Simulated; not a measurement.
# Pd-Os-Pd stack of (111) layers: phonons along a line and the smearing

Wanted: frequencies of Pd-Os-Pd stack of (111) layers solved wavevector by wavevector at several smearings. The first relaxation steps of the session are not shown, so no cell shown is the starting entry, unless a step says so.

Program: an electronic-structure code. Level of theory: DFT PBEsol, scalar-relativistic, plane waves, PAW; PAW set soft_1. Results are calculated unless marked as measured.

## (1) The cell after earlier relaxation steps

The cell holds 3 atoms: 2 Pd and 1 Os. Cell: a = 2.699 Å, b = 2.699 Å, c = 32.649 Å, α = 90.0°, β = 90.0°, γ = 120.0°. Vacuum lies along c.

## (2) Relaxing tightly for phonons

Phonons are second derivatives about the minimum, so the remaining forces must be small: the thresholds are tightened. Earlier relaxation steps are not shown.

Input file input.yaml:

```yaml
crystal:
  lattice:
    - [2.6985134942, 0.0, 0.0]
    - [-1.3492567471, 2.3369812384, 0.0]
    - [0.0, 0.0, 32.6490652006]
  atoms:
    - { symbol: Pd, position: [0.0, 0.0, 0.1695072466] }
    - { symbol: Os, position: [0.3333333333, 0.6666666667, 0.2362170234] }
    - { symbol: Pd, position: [0.6666666667, 0.3333333333, 0.3029268002] }
  periodic: [true, true, false]
kpoints:
  mp_grid: { grid: [12, 12, 1] }
hamiltonian:
  xc: pbesol
  pseudopotentials: { kind: paw, paw: { folder: soft_1 }, xc_functional: pbe }
scf:
  occupations: { method: methfessel_paxton, width: 0.2 }
output:
  forces: true
  stress: true
  eigenvalues: true
  write_density: true
  write_potential: true
  elf: true
  volumetric_format: npy
relax:
  adjacent_minimum: "off"
  f_tol: 0.001
  max_steps: 60
  cell: { stress_2d_tol: 0.002 }
```

Launch:

```sh
$ dft run input.yaml --threads 4 --pin off --max-ram 12288MiB --backend cpu --events-out ev --progress --plain --runs-dir out
```

Numbers of over 12 decimals in the logs are rounded to 6 here.

The program printed:

```text
[the first part of the log is left out]
  E_paw        = -16405.699154  (= ΣΔE_a)
  E_vpaw       = -1106.149552  (= ΣTr[D̂ρ^β])
  E_aug_tail   = 0.000864  (compensation charges beyond the density's cutoff)
  E_ewald      = 109918.940005
  E_core_change = 0.853048  (= ΣΔE_core)
  E_smearing   = 0.004883  (= −TS)
  E_closure    = 0.000000  (closes the sum)
  Σ components = -25063.889261   (vs F -25063.889261, Δ=0.00e0)
--- Forces (eV/Å), atoms counted from 1 ---
  atom   1  Pd     0.00000000    -0.00000000    -0.00000221
  atom   2  Os     0.00000000     0.00000000     0.00000000
  atom   3  Pd    -0.00000000     0.00000000     0.00000221
  max |Σ_I F_I| component: 4.21e-30 eV/Å
--- 2D stress c σ (N/m, compression-positive) ---
        0.000452       0.000000      -0.000000
        0.000000       0.000452       0.000000
       -0.000000       0.000000       0.000000
  P = ½ c Tr σ = 0.0005 N/m
--- Band table (eV; the first three rows and the last of 19) ---
  k-point 0: bands = ["-91.4144", "-89.2433", "-89.2427", "-55.0202", "-55.0037", "-54.7867", "-54.7867", "-54.7864", "-54.7864", "-50.8594", "-50.2842", "-50.2842", "-14.0016", "-11.2190", "-10.8895", "-8.1778", "-8.1385", "-8.0442", "-8.0442", "-7.8407", "-7.8407", "-7.7392", "-7.7392", "-6.2113", "-6.2113", "-5.9108", "-5.9108", "-5.5145", "-4.1869", "-3.8854", "-3.8854", "-0.1363"]
  k-point 1: bands = ["-91.4098", "-89.2401", "-89.2396", "-55.0157", "-55.0005", "-54.8135", "-54.8133", "-54.7932", "-54.7929", "-50.8523", "-50.3426", "-50.2980", "-13.7207", "-11.0071", "-10.6737", "-8.4341", "-8.2325", "-8.1644", "-7.8907", "-7.8425", "-7.7495", "-7.6826", "-7.5786", "-6.7419", "-6.3195", "-6.1618", "-5.8375", "-4.9947", "-4.7230", "-3.8920", "-2.7575", "0.0515"]
  k-point 2: bands = ["-91.3972", "-89.2314", "-89.2309", "-55.0036", "-54.9917", "-54.8869", "-54.8860", "-54.8110", "-54.8106", "-50.8330", "-50.5001", "-50.3354", "-12.9661", "-10.4987", "-10.1557", "-8.9928", "-8.6134", "-8.2981", "-7.9845", "-7.7125", "-7.5260", "-7.2338", "-7.2244", "-7.1862", "-6.6314", "-6.4978", "-5.5775", "-5.0711", "-3.9186", "-3.8333", "-1.3782", "0.6080"]
  k-point 18: bands = ["-91.3367", "-89.1893", "-89.1893", "-55.0680", "-55.0630", "-55.0621", "-55.0621", "-54.9468", "-54.9468", "-50.8721", "-50.8721", "-50.7404", "-9.9843", "-9.9843", "-9.9468", "-9.1173", "-9.1173", "-8.3599", "-7.8843", "-7.8843", "-7.8677", "-7.8538", "-6.1021", "-6.1021", "-5.2556", "-5.2556", "-3.9253", "1.1773", "2.2437", "2.2437", "2.3829", "3.7280"]
--- Relaxed structure (4 steps of the walk, 4 accepted, 1 SCFs on fresh bases) ---
  F+E_penalty+E_count = -25063.88926094 eV   max|allowed force component| = 2.205e-6 eV/Å   (the final SCF, on the basis selected at the relaxed cell)
  cell:  # Å, volume = 205.8008 Å³
    - [2.697881, 0.0, 0]
    - [-1.348941, 2.336434, 0]
    - [0, 0, 32.6490652006]
  atoms:
    - { symbol: Pd, position: [0, 0, 0.169470] }
    - { symbol: Os, position: [0.333333, 0.666667, 0.2362170234] }
    - { symbol: Pd, position: [0.666667, 0.333333, 0.302964] }
```

Wall time 14 s (4 threads of Arm Neoverse V1, shared host); peak memory 0.58 GiB; 54 s of CPU time.

Little changed from the start: no atom moved by 0.005 Å and no cell edge by 0.1 %.

This step gave:

```yaml
metallic_on_mesh: yes
gap_on_the_k_mesh: 0 eV
```

ELF in the ca plane at fractional y = 0.000, with atoms of Pd within 0.2 Å of it. It is the smooth field of the valence electrons, not physical close to the nuclei.

Values, 5 rows by 16 columns, each cell a mean:
```
0.00 0.00 0.01 0.05 0.23 0.36 0.33 0.31 0.28 0.19 0.22 0.13 0.03 0.00 0.00 0.00
0.00 0.00 0.01 0.05 0.17 0.32 0.26 0.33 0.29 0.28 0.29 0.12 0.03 0.00 0.00 0.00
0.00 0.00 0.01 0.05 0.17 0.23 0.24 0.38 0.30 0.32 0.35 0.12 0.03 0.00 0.00 0.00
0.00 0.00 0.01 0.05 0.18 0.39 0.30 0.31 0.28 0.24 0.25 0.12 0.03 0.00 0.00 0.00
0.00 0.00 0.01 0.05 0.25 0.31 0.33 0.33 0.28 0.18 0.23 0.14 0.03 0.00 0.00 0.00
```
Columns run along c (16.0 Å, from fractional 0.00 to 0.49 of the cell), rows up along a (2.7 Å). Atoms in or near the plane, at fractional coordinates: Pd at (0.17, 0.00).

Valence density in the ca plane at fractional y = 0.000, with atoms of Pd within 0.2 Å of it. It is the smooth field of the valence electrons, not physical close to the nuclei.

Ten steps, logarithmic in the rise over the least value, from '0' (0 e/Å³) to '9' (16 e/Å³), each cell a mean:
```
00000000000026898632222211222100000000000000
00000000000014676422333222232210000000000000
00000000000012344222444322344210000000000000
00000000000001222223454323454310000000000000
00000000000011233223454323454310000000000000
00000000000013565322343222333210000000000000
00000000000025888532232211222110000000000000
00000000000026999632222211121100000000000000
```
Columns run along c (16.0 Å, from fractional 0.00 to 0.49 of the cell), rows up along a (2.7 Å). Atoms in or near the plane, at fractional coordinates: Pd at (0.17, 0.00).

Electrostatic potential energy in the ca plane at fractional y = 0.000, with atoms of Pd within 0.2 Å of it. With pseudopotentials it is smooth inside the atoms' cores, unlike the true potential.

Ten even steps from '0' (-48 eV) to '9' (0 eV), each cell a mean:
```
99999999999983000278888999999999999999999999
99999999999986201588777899878999999999999999
99999999999998656887535788656899999999999999
99999999999999888987312687534799999999999999
99999999999999878887423788535799999999999999
99999999999997423788656888767899999999999999
99999999999984000388888899888999999999999999
99999999999972000179989999999999999999999999
```
Columns run along c (16.0 Å, from fractional 0.00 to 0.49 of the cell; values clipped at the 3rd and 97th percentile), rows up along a (2.7 Å). Atoms in or near the plane, at fractional coordinates: Pd at (0.17, 0.00).

## (3) Wavevectors along a line: Fermi–Dirac smearing of 0.1 eV

The smearing blurs the Fermi surface that screens the phonons; a Fermi–Dirac width is an electronic temperature.

Input file input.yaml:

```yaml
crystal:
  lattice:
    - [2.6978810674, 0.0, 0.0]
    - [-1.3489405337, 2.3364335408, 0.0]
    - [0.0, 0.0, 32.6490652006]
  atoms:
    - { symbol: Pd, position: [0.0, 0.0, 0.1694703763] }
    - { symbol: Os, position: [0.3333333333, 0.6666666667, 0.2362170234] }
    - { symbol: Pd, position: [0.6666666667, 0.3333333333, 0.3029636705] }
  periodic: [true, true, false]
kpoints:
  mp_grid: { grid: [18, 18, 1] }
hamiltonian:
  xc: pbesol
  pseudopotentials: { kind: paw, paw: { folder: soft_1 }, xc_functional: pbe }
scf:
  occupations: { method: fermi_dirac, width: 0.1 }
output:
  eigenvalues: true
phonons:
  method: dfpt
  qpoints:
    - [0, 0, 0]
    - [0.166666667, 0.0, 0.0]
    - [0.333333333, 0.0, 0.0]
    - [0.5, 0.0, 0.0]
```

The program printed:

```text
Warning: crystal.symmetry: narrowed to the stabiliser of the run's FFT grids — unitary ops 12 → 6. A phonons.method: dfpt run fills in the rows of the dynamical matrix that it does not solve by its symmetry operations, which is exact only for operations that map its FFT grids onto themselves: filled in by any other, the frequencies could depend on the order in which like atoms are typed, or, by more than the grids' own error, on where the crystal sits among the grids' points. Excluded: 6 operations. The run can therefore solve more perturbations, solve them on more k-points, or both, and cost more. [rest of the remark cut]
The run solves and reports these wavevectors of phonons.qpoints, in the list's order, at another value: [0.166666667, 0.0, 0.0] as [0.166667, 0.0, 0.0], [0.333333333, 0.0, 0.0] as [0.333333, 0.0, 0.0].
[...]
Crystal: 3 atoms, lattice volume = 205.801 Å³
Basis set: ecut = 420 eV, 4063 PW (Γ), exchange–correlation on 40×40×450 points (8 copies of the dense FFT grid, shifted against one another)
Bands: 32, of which v1, the nominal top of the filled ones, is band 26 counted from 1 (25 counted from 0)
Symmetry: 12 space group operations
k-points: 37 of 324 (irreducible under 6 space group operations, time reversal used)
[...]
SCF iter   1: F=—  HF=-25072.321592 eV  |F-HF|=—  |Δ(HF+E_count)|=         —  Δρ=1.36e-1  dr2=1.03e2  ethr=3.10e-3  ⟨swp⟩=16.1  Hψ=10030  notcnv=0  defer=2
[...]
SCF iter  14: F=-25063.952208 eV  HF=-25063.952208 eV  |F-HF|=1.16e-10  |Δ(HF+E_count)|=  3.64e-11  Δρ=4.29e-8  dr2=4.00e-12  ethr=1.00e-12  ⟨swp⟩=20.6  Hψ=10726  notcnv=0
SCF 1 converged in 14 iterations: F = -25063.952208 eV  dr2 = 4.00e-12
[...]
NSCF: frozen V_eff on 37 k-points
[...]
DFPT response loops at q = (0, 0, 0) (fractional): preconditioner auto → none (partly filled bands, converged f_vac=0.748); β = 0.50; Broyden in place of MSR1
[...]
SCF converged after 14 iterations
Free energy (F): -25063.952208 eV
[...]
Internal energy: -25063.830681 eV  (E = F + TS)
E sigma→0 (E₀):  -25063.891445 eV
Entropy (-TS):   -0.121528 eV (-40.509 meV/atom)
Fermi energy:    -4.967916 eV
[...]
--- Band table (eV; the first three rows and the last of 37) ---
  k-point 0: bands = [... 22 lower, -7.8921, -6.3376, -6.3376, -6.0488, -6.0488, -5.5956, -4.2730, -4.0120, ... 2 higher]
  k-point 1: bands = [... 22 lower, -7.8184, -6.6387, -6.3916, -6.1592, -6.0148, -5.2663, -4.7492, -4.0148, ... 2 higher]
  k-point 2: bands = [... 22 lower, -7.6143, -7.0582, -6.5097, -6.4647, -5.9231, -5.1314, -4.5853, -4.0248, ... 2 higher]
  k-point 36: bands = [... 22 lower, -6.2466, -6.2466, -5.3846, -5.3846, -4.0518, 1.0368, 2.1194, 2.1194, ... 2 higher]
--- Phonons (Γ-DFPT): 6 representative perturbations + reference (Σ response iterations 30) ---
  ASR residual: 5.515e-4 → 0.000e0 eV/Å²; symmetrization residual: 3.080e-5 eV/Å²
  The last average, over the group as it would stand without the narrowing to the FFT grids, took up to 1.354e-5 eV/Å² of the zone centre's force constants
  ASR residual per site (eV/Å²): 2.21e-4 5.52e-4 1.95e-4
  Γ frequencies (cm⁻¹): 0.00 0.00 0.00 76.54 76.54 105.80 105.80 152.60 197.19
  non-analytic LO–TO correction: not included (Born effective charges unavailable; polar crystals: no LO–TO splitting at Γ)
--- Phonons (arbitrary-q DFPT): 4 explicit q-points ---
  q = [0, 0, 0] (of the zone-centre solve; hermiticity 4.29e-6, symmetrization 1.21e-12, taken by the last average 9.43e-7): -0.00 -0.00 0.00 76.54 76.54 105.80 105.80 152.60 197.19
  q = [0.166667, 0, 0] (6 solved perturbations in 1485 linear systems a pass and spin channel, the states on 324 of 324 k-point pairs; hermiticity 4.21e-6, symmetrization 1.03e-9, taken by the last average 1.66e-6): 42.12 62.91 97.16 97.16 122.10 129.73 138.52 164.98 186.95
[...]
sum rule: each row above includes the acoustic sum rule's correction from the zone centre's row sums; it moved no ω² by more than (0.89 cm⁻¹)²
```

It took 14 min on 4 threads; peak memory 3.9 GiB.

Reading the cycles: dr2 is the Hartree energy of the density residual (eV), the measure of convergence; HF is the Harris–Foulkes estimate of the energy, which meets the free energy F at convergence.

Each wavevector solved by linear response. Table of frequency by |q| along the line; 7 of 9 lines:

```
|q| along the line (Å⁻¹)  mode 1 (cm⁻¹)  mode 2 (cm⁻¹)  mode 3 (cm⁻¹)  mode 4 (cm⁻¹)  mode 5 (cm⁻¹)  mode 6 (cm⁻¹)  mode 7 (cm⁻¹)
                   0.000              0              0              0           76.5           76.5            106            106
                   0.448           42.1           62.9           97.2           97.2            122            130            139
                   0.896           69.1           89.8            103            132            142            149            175
                   1.345           22.1           92.9            101            147            153            156            165
```

## (4) Phonons along a line: Fermi–Dirac smearing of 0.25 eV

The smearing blurs the Fermi surface that screens the phonons; a Fermi–Dirac width is an electronic temperature.

Changes to input.yaml since step 3:

```diff
@@ -16,3 +16,3 @@
 scf:
-  occupations: { method: fermi_dirac, width: 0.1 }
+  occupations: { method: fermi_dirac, width: 0.25 }
 output:
```

Wider smearing eases the sum over k-points of a metal but moves the result away from its zero-temperature value.

The program printed:

```text
[...]
band count auto-derived: 36 (N_el = 52.0; filled up to band 26; 32 by the electrons, moments and atoms)
[...]
Crystal: 3 atoms, lattice volume = 205.801 Å³
Basis set: ecut = 420 eV, 4063 PW (Γ), exchange–correlation on 40×40×450 points (8 copies of the dense FFT grid, shifted against one another)
Bands: 36, of which v1, the nominal top of the filled ones, is band 26 counted from 1 (25 counted from 0)
Symmetry: 12 space group operations
k-points: 37 of 324 (irreducible under 6 space group operations, time reversal used)
[...]
SCF iter   1: F=—  HF=-25072.751429 eV  |F-HF|=—  |Δ(HF+E_count)|=         —  Δρ=1.36e-1  dr2=1.04e2  ethr=3.10e-3  ⟨swp⟩=17.8  Hψ=11840  notcnv=0  defer=6
[...]
SCF iter  15: F=-25064.271822 eV  HF=-25064.271822 eV  |F-HF|=1.02e-10  |Δ(HF+E_count)|=  2.18e-11  Δρ=1.55e-8  dr2=9.85e-13  ethr=1.00e-12  ⟨swp⟩=26.2  Hψ=12418  notcnv=0
SCF 1 converged in 15 iterations: F = -25064.271822 eV  dr2 = 9.85e-13
[...]
SCF converged after 15 iterations
Free energy (F): -25064.271822 eV
[...]
Internal energy: -25063.530955 eV  (E = F + TS)
E sigma→0 (E₀):  -25063.901389 eV
Entropy (-TS):   -0.740867 eV (-246.956 meV/atom)
Fermi energy:    -4.994670 eV
[...]
--- Band table (eV; the first three rows and the last of 37) ---
  k-point 0: bands = [... 22 lower, -7.9299, -6.4454, -6.4454, -6.1224, -6.1224, -5.6527, -4.3266, -4.0334, ... 6 higher]
  k-point 1: bands = [... 22 lower, -7.8574, -6.7374, -6.4960, -6.2347, -6.0888, -5.3302, -4.7866, -4.0371, ... 6 higher]
  k-point 2: bands = [... 22 lower, -7.6600, -7.1539, -6.6099, -6.5388, -5.9915, -5.1708, -4.6495, -4.0498, ... 6 higher]
  k-point 36: bands = [... 22 lower, -6.3083, -6.3083, -5.4676, -5.4676, -4.0920, 0.9923, 2.0517, 2.0517, ... 6 higher]
  ° read free of the cell's end (the report's vacuum.weakly_bound_levels)
[...]
ASR residual: 1.322e-3 → 0.000e0 eV/Å²; symmetrization residual: 4.753e-5 eV/Å²
[...]
ASR residual per site (eV/Å²): 1.86e-4 1.32e-3 1.69e-4
  Γ frequencies (cm⁻¹): 0.00 0.00 0.00 74.16 74.16 103.00 103.00 153.89 199.37
[...]
--- Phonons (arbitrary-q DFPT): 4 explicit q-points ---
[...]
```

Elapsed: 14 min, on 4 threads; peak memory 4.2 GiB; 56 min of CPU time.

Each wavevector solved by linear response. The frequency by |q| along the line; 7 of 9 lines:

```
|q| along the line (Å⁻¹)  mode 1 (cm⁻¹)  mode 2 (cm⁻¹)  mode 3 (cm⁻¹)  mode 4 (cm⁻¹)  mode 5 (cm⁻¹)  mode 6 (cm⁻¹)  mode 7 (cm⁻¹)
                   0.000              0              0              0           74.2           74.2            103            103
                   0.448           41.5           62.7           96.2           99.5            120            130            138
                   0.896           72.9           91.6            109            130            140            155            178
                   1.345           63.9           89.3            104            145            150            156            174
```

Against step 3 (now smearing width 0.25 eV), the free energy moves by -106.5 meV an atom.

## (5) Phonons along a line: Fermi–Dirac smearing of 0.04 eV

The smearing blurs the Fermi surface that screens the phonons; a Fermi–Dirac width is an electronic temperature.

Changes to input.yaml since step 4:

```diff
@@ -16,3 +16,3 @@
 scf:
-  occupations: { method: fermi_dirac, width: 0.25 }
+  occupations: { method: fermi_dirac, width: 0.04 }
 output:
```

Narrower smearing comes nearer the zero-temperature value but asks more of the mesh.

The program printed:

```text
[...]
Crystal: 3 atoms, lattice volume = 205.801 Å³
Basis set: ecut = 420 eV, 4063 PW (Γ), exchange–correlation on 40×40×450 points (8 copies of the dense FFT grid, shifted against one another)
Bands: 32, of which v1, the nominal top of the filled ones, is band 26 counted from 1 (25 counted from 0)
Symmetry: 12 space group operations
k-points: 37 of 324 (irreducible under 6 space group operations, time reversal used)
[...]
SCF iter   1: F=—  HF=-25072.249948 eV  |F-HF|=—  |Δ(HF+E_count)|=         —  Δρ=1.36e-1  dr2=1.03e2  ethr=3.10e-3  ⟨swp⟩=17.4  Hψ=10217  notcnv=0  defer=2
[...]
SCF iter  14: F=-25063.902607 eV  HF=-25063.902607 eV  |F-HF|=1.42e-10  |Δ(HF+E_count)|=  2.44e-10  Δρ=2.12e-8  dr2=1.01e-12  ethr=1.00e-12  ⟨swp⟩=10.0  Hψ=8433  notcnv=0
SCF 1 converged in 14 iterations: F = -25063.902607 eV  dr2 = 1.01e-12
[...]
SCF converged after 14 iterations
Free energy (F): -25063.902607 eV
[...]
Internal energy: -25063.884550 eV  (E = F + TS)
E sigma→0 (E₀):  -25063.893578 eV
Entropy (-TS):   -0.018057 eV (-6.019 meV/atom)
Fermi energy:    -4.967407 eV
[...]
--- Band table (eV; the first three rows and the last of 37) ---
  k-point 0: bands = [... 22 lower, -7.8905, -6.3022, -6.3022, -6.0290, -6.0290, -5.5761, -4.2558, -4.0034, ... 2 higher]
  k-point 1: bands = [... 22 lower, -7.8167, -6.6064, -6.3577, -6.1388, -5.9950, -5.2446, -4.7366, -4.0058, ... 2 higher]
  k-point 2: bands = [... 22 lower, -7.6098, -7.0271, -6.4774, -6.4451, -5.9063, -5.1181, -4.5635, -4.0151, ... 2 higher]
  k-point 36: bands = [... 22 lower, -6.2336, -6.2336, -5.3583, -5.3583, -4.0358, 1.0446, 2.1390, 2.1390, ... 2 higher]
[...]
ASR residual: 8.644e-4 → 0.000e0 eV/Å²; symmetrization residual: 1.107e-5 eV/Å²
[...]
ASR residual per site (eV/Å²): 4.98e-4 8.64e-4 4.65e-4
  Γ frequencies (cm⁻¹): 0.00 0.00 0.00 78.31 78.31 107.45 107.45 152.87 198.70
[...]
--- Phonons (arbitrary-q DFPT): 4 explicit q-points ---
[...]
```

The job ended after 14 min (4 threads; peak memory 3.9 GiB; 55 min of CPU time).

[end of part 1 of 2]

[Logs are printed without paths, hosts, clocks, repeated set-up lines and the standing remarks that a program may print on its own settings, such as how far it seeks lower states.]

[Hosts, paths, dates, database ids (printed as entryN), source tags and the programs' standing remarks are cut or masked in the printed files.]
